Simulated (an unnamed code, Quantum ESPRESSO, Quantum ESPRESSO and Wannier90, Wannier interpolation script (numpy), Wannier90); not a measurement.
# free-standing triangular Cr monolayer, spacing 2.867 A: anomalous Hall and Nernst conductivities from Wannier functions

Aim: the intrinsic anomalous Hall and Nernst conductivities of free-standing triangular Cr monolayer, spacing 2.867 A, and how far they are converged.

Calculated with Quantum ESPRESSO and Wannier90; PBEsol, plane waves, spinors with spin–orbit coupling; Wannier interpolation.

### Step 1. The structure

The cell holds 1 atom: 1 Cr. Cell: a = 2.867 Å, b = 2.867 Å, c = 14.000 Å, α = 90.0°, β = 90.0°, γ = 120.0°. model lattice. Vacuum lies along c.

 

### Step 2. SCF on spinors

Anomalous and spin Hall currents need spin–orbit coupling here, so the states are spinors from the start. The run fixes the density and the energy scale for the windows of the Wannier step. With the coupling on, the direction of the moments lowers the symmetry and decides which components may be finite.

Starting order: parallel moments, majority spin along (0.00, 0.00, 1.00).

File scf.in:

```
&control
  calculation = 'scf', prefix = 'w', outdir = './tmp', pseudo_dir = './pseudo'
/
&system
  ibrav = 0, nat = 1, ntyp = 1
  ecutwfc = 80
  occupations = 'smearing', smearing = 'fd', degauss = 0.003675
  nbnd = 29
  noncolin = .true., lspinorb = .true.
  starting_magnetization(1) = 0.268, angle1(1) = 0.0000, angle2(1) = 0.0000
/
&electrons
  conv_thr = 1e-09, mixing_beta = 0.4, mixing_mode = 'plain', electron_maxstep = 100
/
CELL_PARAMETERS angstrom
 2.86700000 0.00000000 0.00000000
 -1.43350000 2.48289500 0.00000000
 0.00000000 0.00000000 14.00000000
ATOMIC_SPECIES
 Cr 1.0 Cr.upf
ATOMIC_POSITIONS crystal
 Cr 0.00000000 0.00000000 0.50000000
K_POINTS automatic
 8 8 1 0 0 0
```

On the command line:

```console
$ OMP_NUM_THREADS=1 mpirun -n 2 pw.x -nk 2 -in scf.in > scf.out
```

Log:

```text
[excerpt: banner, timings and solver notes left out]
Program PWSCF v.7.5 starts
     bravais-lattice index     =            0
     lattice parameter (alat)  =       5.4178  a.u.
     unit-cell volume          =     672.5285 (a.u.)^3
     number of atoms/cell      =            1
     number of atomic types    =            1
     number of electrons       =        14.00
     number of Kohn-Sham states=           29
     kinetic-energy cutoff     =      80.0000  Ry
     charge density cutoff     =     320.0000  Ry
     scf convergence threshold =      1.0E-09
     mixing beta               =       0.4000
     number of iterations used =            8  plain     mixing
     Exchange-correlation= PBESOL
                           (   1   4  10   8   0   0   0)
     Noncollinear calculation with spin-orbit
     celldm(1)=   5.417845  celldm(2)=   0.000000  celldm(3)=   0.000000
     celldm(4)=   0.000000  celldm(5)=   0.000000  celldm(6)=   0.000000
     crystal axes: (cart. coord. in units of alat)
               a(1) = (   1.000000   0.000000   0.000000 )
               a(2) = (  -0.500000   0.866025   0.000000 )
               a(3) = (   0.000000   0.000000   4.883153 )
     reciprocal axes: (cart. coord. in units 2 pi/alat)
               b(1) = (  1.000000  0.577350 -0.000000 )
               b(2) = (  0.000000  1.154700  0.000000 )
               b(3) = (  0.000000 -0.000000  0.204786 )
     PseudoPot. # 1 for Cr read from file:
     ./pseudo/Cr.upf
     Pseudo is Norm-conserving + core correction, Zval = 14.0
     Generated using ONCVPSP code by D. R. Hamann
     atomic species   valence    mass     pseudopotential
     Cr               14.00     1.00000     Cr( 1.00)
     24 Sym. Ops., with inversion, found
   Cartesian axes
     site n.     atom                  positions (alat units)
         1        Cr     tau(   1) = (   0.0000000   0.0000000   2.4415766  )
     number of k points=    10  Fermi-Dirac smearing, width (Ry)=  0.0037
                       cart. coord. in units 2pi/alat
        k(    1) = (   0.0000000   0.0000000   0.0000000), wk =   0.0156250
        k(    2) = (   0.0000000   0.1443376   0.0000000), wk =   0.0937500
        k(    3) = (   0.0000000   0.2886751   0.0000000), wk =   0.0937500
        k(    4) = (   0.0000000   0.4330127   0.0000000), wk =   0.0937500
        k(    5) = (   0.0000000  -0.5773502   0.0000000), wk =   0.0468750
        k(    6) = (   0.1250000   0.2165063   0.0000000), wk =   0.0937500
        k(    7) = (   0.1250000   0.3608439   0.0000000), wk =   0.1875000
        k(    8) = (   0.1250000   0.5051815   0.0000000), wk =   0.1875000
[... cut ...]
          k = 0.1250 0.3608 0.0000 (  8119 PWs)   bands (ev):
   -73.4110 -69.5682 -45.3996 -44.9532 -44.6627 -41.5499 -40.9272 -40.6009
    -4.1250  -3.0013  -2.9922  -2.1174  -2.0457  -1.7523  -0.9791  -0.1308
     0.2196   1.4765   2.1860   2.2402   2.4523   4.1620   4.9474   5.3858
     6.2125   6.4556   6.8019   6.9913   7.8716
          k = 0.1250 0.5052 0.0000 (  8137 PWs)   bands (ev):
   -73.4036 -69.5601 -45.4335 -44.9469 -44.6946 -41.5883 -40.9620 -40.5931
    -4.0172  -3.1743  -1.9914  -1.8973  -1.8531  -1.3017   0.2056   0.3156
     0.4391   1.9092   1.9844   3.3324   4.2280   4.2802   6.0002   6.6369
     7.2219   7.6800   7.6855   8.6911   8.7332
          k = 0.2500 0.4330 0.0000 (  8130 PWs)   bands (ev):
   -73.4036 -69.5601 -45.4304 -44.9468 -44.6980 -41.5836 -40.9671 -40.5932
    -3.3459  -3.0590  -3.0051  -2.1260  -1.8702  -0.7345  -0.4325   0.3885
     0.5602   1.6726   1.8769   3.6040   4.1049   5.8527   6.2724   6.5674
     7.0186   7.2136   8.1010   8.4154   8.4651
          k = 0.2500 0.5774 0.0000 (  8126 PWs)   bands (ev):
   -73.4005 -69.5567 -45.4424 -44.9442 -44.7132 -41.5965 -40.9846 -40.5900
    -3.4188  -2.9178  -2.6339  -2.3682  -1.7911  -0.6282   0.0364   0.5817
     1.3291   2.0623   2.4546   3.7669   4.9811   5.9498   6.0466   6.2413
     7.6225   7.7578   8.2361   8.9584   9.2986
     the Fermi energy is    -1.2779 ev
!    total energy              =    -177.58489310 Ry
     estimated scf accuracy    <          5.0E-10 Ry
     smearing contrib. (-TS)   =      -0.00062627 Ry
     internal energy E=F+TS    =    -177.58426683 Ry
     The total energy is F=E-TS. E is the sum of the following terms:
     one-electron contribution =    -421.31324194 Ry
     hartree contribution      =     208.72149564 Ry
     xc contribution           =     -26.17766622 Ry
     ewald contribution        =      61.18514570 Ry
     total magnetization       =    -0.00    -0.00     4.52 Bohr mag/cell
     absolute magnetization    =     4.52 Bohr mag/cell
     convergence has been achieved in  10 iterations
     XML data file, charge density, pseudopotentials, collected wavefunctions
     Called by init_run:
     Called by electrons:
     Called by c_bands:
     Called by *egterg:
     Called by h_psi:
                                        0.00s GPU  (     230 calls)
     General routines
     Parallel routines
=------------------------------------------------------------------------------=
   JOB DONE.
=------------------------------------------------------------------------------=
=------------------------------------------------------------------------------=
   JOB DONE.
=------------------------------------------------------------------------------=
```

Elapsed: 31 s, on 2 MPI ranks of Arm Neoverse V2, shared host.

Numbers from this step:

* Fermi energy: -1.278 eV
* magnetization: 0, 0, 4.52 μB
* absolute magnetization: 4.52 μB

Spin moment in the sphere by atom:

| atom | x (μB) | y (μB) | z (μB) | size |
| --- | --- | --- | --- | --- |
| Cr1 | 0.00 | 0.00 | 3.85 | 3.85 |

The run ends ferromagnetic, in the typed pattern.

### Step 3. States along a path

A path that lies mostly off the mesh serves as the test of the interpolation.

File bands.in:

```
&control
  calculation = 'bands', prefix = 'w', outdir = './tmp', pseudo_dir = './pseudo', verbosity = 'low'
/
&system
  ibrav = 0, nat = 1, ntyp = 1
  ecutwfc = 80
  occupations = 'smearing', smearing = 'fd', degauss = 0.003675
  nbnd = 29
  noncolin = .true., lspinorb = .true.
  starting_magnetization(1) = 0.268, angle1(1) = 0.0000, angle2(1) = 0.0000
/
&electrons
  conv_thr = 1e-09, mixing_beta = 0.4, mixing_mode = 'plain', electron_maxstep = 100, diago_full_acc = .true.
/
CELL_PARAMETERS angstrom
 2.86700000 0.00000000 0.00000000
 -1.43350000 2.48289500 0.00000000
 0.00000000 0.00000000 14.00000000
ATOMIC_SPECIES
 Cr 1.0 Cr.upf
ATOMIC_POSITIONS crystal
 Cr 0.00000000 0.00000000 0.50000000
K_POINTS crystal_b
4
 0.00000000 0.00000000 0.00000000 10
 0.49999999 0.00000002 0.00000000 10
 0.33333332 0.33333336 0.00000000 10
 0.00000000 0.00000000 0.00000000 10
```

On the command line:

```console
$ OMP_NUM_THREADS=1 mpirun -n 2 pw.x -nk 2 -in bands.in > bands.out
```

Log:

```text
[excerpt: banner, timings and solver notes left out]
[banner, memory and clock lines left out]
     bravais-lattice index     =            0
     lattice parameter (alat)  =       5.4178  a.u.
     unit-cell volume          =     672.5285 (a.u.)^3
     number of atoms/cell      =            1
     number of atomic types    =            1
     number of electrons       =        14.00
     number of Kohn-Sham states=           29
     kinetic-energy cutoff     =      80.0000  Ry
     charge density cutoff     =     320.0000  Ry
     Exchange-correlation= PBESOL
[...]
0.0938   0.4040   0.7855   0.9111   2.5068   2.6289   2.6650   2.9472
     3.5151   3.9936   4.1103   4.7489   6.9851
          k = 0.0000 0.0000 0.0000 (  8157 PWs)   bands (ev):
   -73.4334 -69.5929 -45.3008 -44.9727 -44.5634 -41.4384 -40.8173 -40.6243
    -6.5196  -4.6975  -2.8299  -2.5295  -2.4606  -1.4167  -1.4000  -1.3778
     0.0741   0.3567   0.8166   0.8804   2.4305   2.6402   2.6775   2.8712
     3.4260   3.8791   4.0366   4.6805   6.8952
     XML data file, pseudopotentials, collected wavefunctions
                                        0.00s GPU  (     782 calls)
                                        0.00s GPU  (     782 calls)
```

Run time: 68 s. Hardware: 2 MPI ranks.

### Step 4. States on the Wannier mesh

This interface needs every point of a uniform mesh, without symmetry, and many empty states for the outer window.

File nscf.in:

```
&control
  calculation = 'nscf', prefix = 'w', outdir = './tmp', pseudo_dir = './pseudo', verbosity = 'low'
/
&system
  ibrav = 0, nat = 1, ntyp = 1
  ecutwfc = 80
  occupations = 'smearing', smearing = 'fd', degauss = 0.003675
  nbnd = 89
  noncolin = .true., lspinorb = .true.
  starting_magnetization(1) = 0.268, angle1(1) = 0.0000, angle2(1) = 0.0000
  nosym = .true., noinv = .true.
/
&electrons
  conv_thr = 1e-09, mixing_beta = 0.4, mixing_mode = 'plain', electron_maxstep = 100, diago_full_acc = .true.
/
CELL_PARAMETERS angstrom
 2.86700000 0.00000000 0.00000000
 -1.43350000 2.48289500 0.00000000
 0.00000000 0.00000000 14.00000000
ATOMIC_SPECIES
 Cr 1.0 Cr.upf
ATOMIC_POSITIONS crystal
 Cr 0.00000000 0.00000000 0.50000000
K_POINTS crystal
36
 0.0000000000 0.0000000000 0.0000000000 0.02777778
 0.0000000000 0.1666666667 0.0000000000 0.02777778
 0.0000000000 0.3333333333 0.0000000000 0.02777778
 ... (the rest of the uniform mesh)
```

On the command line:

```console
$ OMP_NUM_THREADS=1 mpirun -n 2 pw.x -nk 2 -in nscf.in > nscf.out
```

Log:

```text
[excerpt: banner, timings and solver notes left out]
[banner, memory and clock lines left out]
     bravais-lattice index     =            0
     lattice parameter (alat)  =       5.4178  a.u.
     unit-cell volume          =     672.5285 (a.u.)^3
     number of atoms/cell      =            1
     number of atomic types    =            1
     number of electrons       =        14.00
     number of Kohn-Sham states=           89
     kinetic-energy cutoff     =      80.0000  Ry
     charge density cutoff     =     320.0000  Ry
[...]
20.3461  20.7956  20.8233  21.0443  21.3684  21.3972  21.4559  21.4675
    21.4883  21.5214  21.5329  22.0993  22.4209  22.6717  23.8517  24.2197
    25.1029  25.2806  25.7824  26.2115  26.2439  26.4983  26.7127  26.7845
    26.7995  27.4631  27.4756  27.5913  28.2668  28.7150  28.9109  29.0855
    29.2237
     the Fermi energy is    -1.2403 ev
     (compare with:    -1.2779 eV, computed in scf)
     XML data file, pseudopotentials, collected wavefunctions
                                        0.00s GPU  (     832 calls)
                                        0.00s GPU  (     832 calls)
```

The job ended after 5.6 min (2 MPI ranks; 11 min of CPU time).

### Step 5. The interface to Wannier90

Overlaps between neighbouring points give spreads and the position operator; the spin matrices serve the spin current.

File pw2wan.in:

```
&inputpp
  outdir = './tmp', prefix = 'w', seedname = 'w'
  write_mmn = .true., write_amn = .true., write_spn = .true., spn_formatted = .true.
/
```

On the command line:

```console
$ OMP_NUM_THREADS=1 mpirun -n 2 pw2wannier90.x -in pw2wan.in > pw2wannier90.out
```

Log:

```text
[excerpt: banner, timings and solver notes left out]
[banner, memory and clock lines left out]
     Reading nscf_save data
     ./tmp/w.save/
     IMPORTANT: XC functional enforced from input :
     Exchange-correlation= PBESOL
                           (   1   4  10   8   0   0   0)
     Any further DFT definition will be discarded
     Please, verify this is what you really want
     Reading collected, re-writing distributed wavefunctions
      Spin CASE ( non-collinear )
  Wannier mode is: standalone
  -----------------
  *** Reading nnkp
  -----------------
[...]
0.000000    0.000000    2.441577  1  1  1    1.000000
[... cut ...]
  *** Compute  A projections
  Number of local k points =       36
  AMN calculated
  ---------------
  *** Compute  M
  ---------------
  Number of local k points =       36
  MMN calculated
  ------------------
  *** Compute  Spin
  ------------------
  Number of local k points =       36
  SPIN calculated
  *** Orbital terms are not computed
  *** SHC terms are not computed
  ----------------
  *** Write bands
  ----------------
  *** Plot info is not printed
  *** Parity info is not printed
  ------------
  *** Stop pp
  ------------
     Internal routines:
     Internal routines:
```

It took 49 s on 2 MPI ranks; 98 s of CPU time.

### Step 6. Wannier90

The subspace is chosen for smoothness across the zone with the frozen states kept; with no localisation steps the functions are the projections of the trial orbitals on that subspace.

File w.win:

```
num_wann = 18
num_bands = 81
exclude_bands = 1-8
dis_win_max = 26.54
dis_froz_max = 1.72
dis_num_iter = 40
dis_conv_tol = 1e-7
dis_mix_ratio = 0.8
num_iter = 0
conv_tol = 1e-6
conv_window = 4
num_print_cycles = 50
guiding_centres = true
spinors = true
spn_formatted = true
write_u_matrices = true
begin projections
f=0.000000,0.000000,0.500000:s;p;d
end projections
begin unit_cell_cart
ang
 2.86700000 0.00000000 0.00000000
 -1.43350000 2.48289500 0.00000000
 0.00000000 0.00000000 14.00000000
end unit_cell_cart
begin atoms_frac
Cr 0.00000000 0.00000000 0.50000000
end atoms_frac
mp_grid = 6 6 1
begin kpoints
 0.0000000000 0.0000000000 0.0000000000
 0.0000000000 0.1666666667 0.0000000000
 0.0000000000 0.3333333333 0.0000000000
 ... (the rest of the uniform mesh)
end kpoints
```

On the command line:

```console
$ OMP_NUM_THREADS=1 mpirun -n 2 wannier90.x w > wannier90.out
```

Log:

```text
[excerpt: banners, tables of k-points and intermediate centres left out]
                                    SYSTEM
                                    ------
                              Lattice Vectors (Ang)
                    a_1     2.867000   0.000000   0.000000
                    a_2    -1.433500   2.482895   0.000000
                    a_3     0.000000   0.000000  14.000000
                   Unit Cell Volume:      99.65844  (Ang^3)
                        Reciprocal-Space Vectors (Ang^-1)
                    b_1     2.191554   1.265294  -0.000000
                    b_2     0.000000   2.530588   0.000000
                    b_3     0.000000  -0.000000   0.448799
 *----------------------------------------------------------------------------*
 |   Site       Fractional Coordinate          Cartesian Coordinate (Ang)     |
 +----------------------------------------------------------------------------+
 | cr   1   0.00000   0.00000   0.50000   |    0.00000   0.00000   7.00000    |
 *----------------------------------------------------------------------------*
                                ------------
                                K-POINT GRID
                                ------------
[... cut ...]
 Final State
  WF centre and spread    1  (  0.000000, -0.000000,  7.000000 )     2.30688167
  WF centre and spread    2  (  0.000000,  0.000000,  7.000000 )     2.39360832
  WF centre and spread    3  ( -0.000000,  0.000000,  7.000000 )     3.27547562
  WF centre and spread    4  (  0.000000,  0.000000,  7.000000 )     2.71495508
  WF centre and spread    5  ( -0.000000,  0.000000,  7.000000 )     2.50296450
  WF centre and spread    6  ( -0.000000,  0.000000,  7.000000 )     2.63631219
  WF centre and spread    7  (  0.000000, -0.000000,  7.000000 )     2.50296446
  WF centre and spread    8  (  0.000000, -0.000000,  7.000000 )     2.63631319
  WF centre and spread    9  ( -0.000000,  0.000000,  7.000000 )     0.73963424
  WF centre and spread   10  (  0.000000,  0.000000,  7.000000 )     1.10826481
  WF centre and spread   11  ( -0.000000,  0.000000,  7.000000 )     0.72472882
  WF centre and spread   12  (  0.000000,  0.000000,  7.000000 )     0.99153327
  WF centre and spread   13  ( -0.000000, -0.000000,  7.000000 )     0.72472885
  WF centre and spread   14  ( -0.000000,  0.000000,  7.000000 )     0.99153328
  WF centre and spread   15  ( -0.000000, -0.000000,  7.000000 )     0.64743360
  WF centre and spread   16  ( -0.000000, -0.000000,  7.000000 )     0.68408939
  WF centre and spread   17  ( -0.000000, -0.000000,  7.000000 )     0.64743361
  WF centre and spread   18  ( -0.000000,  0.000000,  7.000000 )     0.68408942
  Sum of centres and spreads (  0.000000,  0.000000,126.000000 )    28.91294435
         Spreads (Ang^2)       Omega I      =    16.961160846
        ================       Omega D      =     0.000467833
                               Omega OD     =    11.951315668
    Final Spread (Ang^2)       Omega Total  =    28.912944347
 Writing checkpoint file w.chk... done
 *---------------------------------------------------------------------------*
 |                               PLOTTING                                    |
 *---------------------------------------------------------------------------*
 *===========================================================================*
 *===========================================================================*
 All done: wannier90 exiting
```

Wannier90's subspace iteration was stopped at its cap, which is common practice; the check of the interpolation is the first test of the model.

Read from the output:

```
gauge-invariant spread : 16.96 Å²
diagonal spread        : 4.68e-4 Å²
off-diagonal spread    : 11.95 Å²
total spread           : 28.91 Å²
```

[end of part 1 of 3]

[Logs and program files are shortened in this print: banners, set-up blocks, solver, clock and traceback lines can be left out without a mark of their own.]

[Logs are printed without paths, hosts, clocks, repeated set-up lines and the standing remarks that a program may print on its own settings, such as how far it seeks lower states.]

[Hosts, paths, dates, database ids (printed as entryN), source tags and the programs' standing remarks are cut or masked in the printed files.]

[Where a cell is said to come from a database of computed structures, the database is the Materials Project.]

[Lattice constants of own cells that a recipe calls measured were typed without a cited source.]
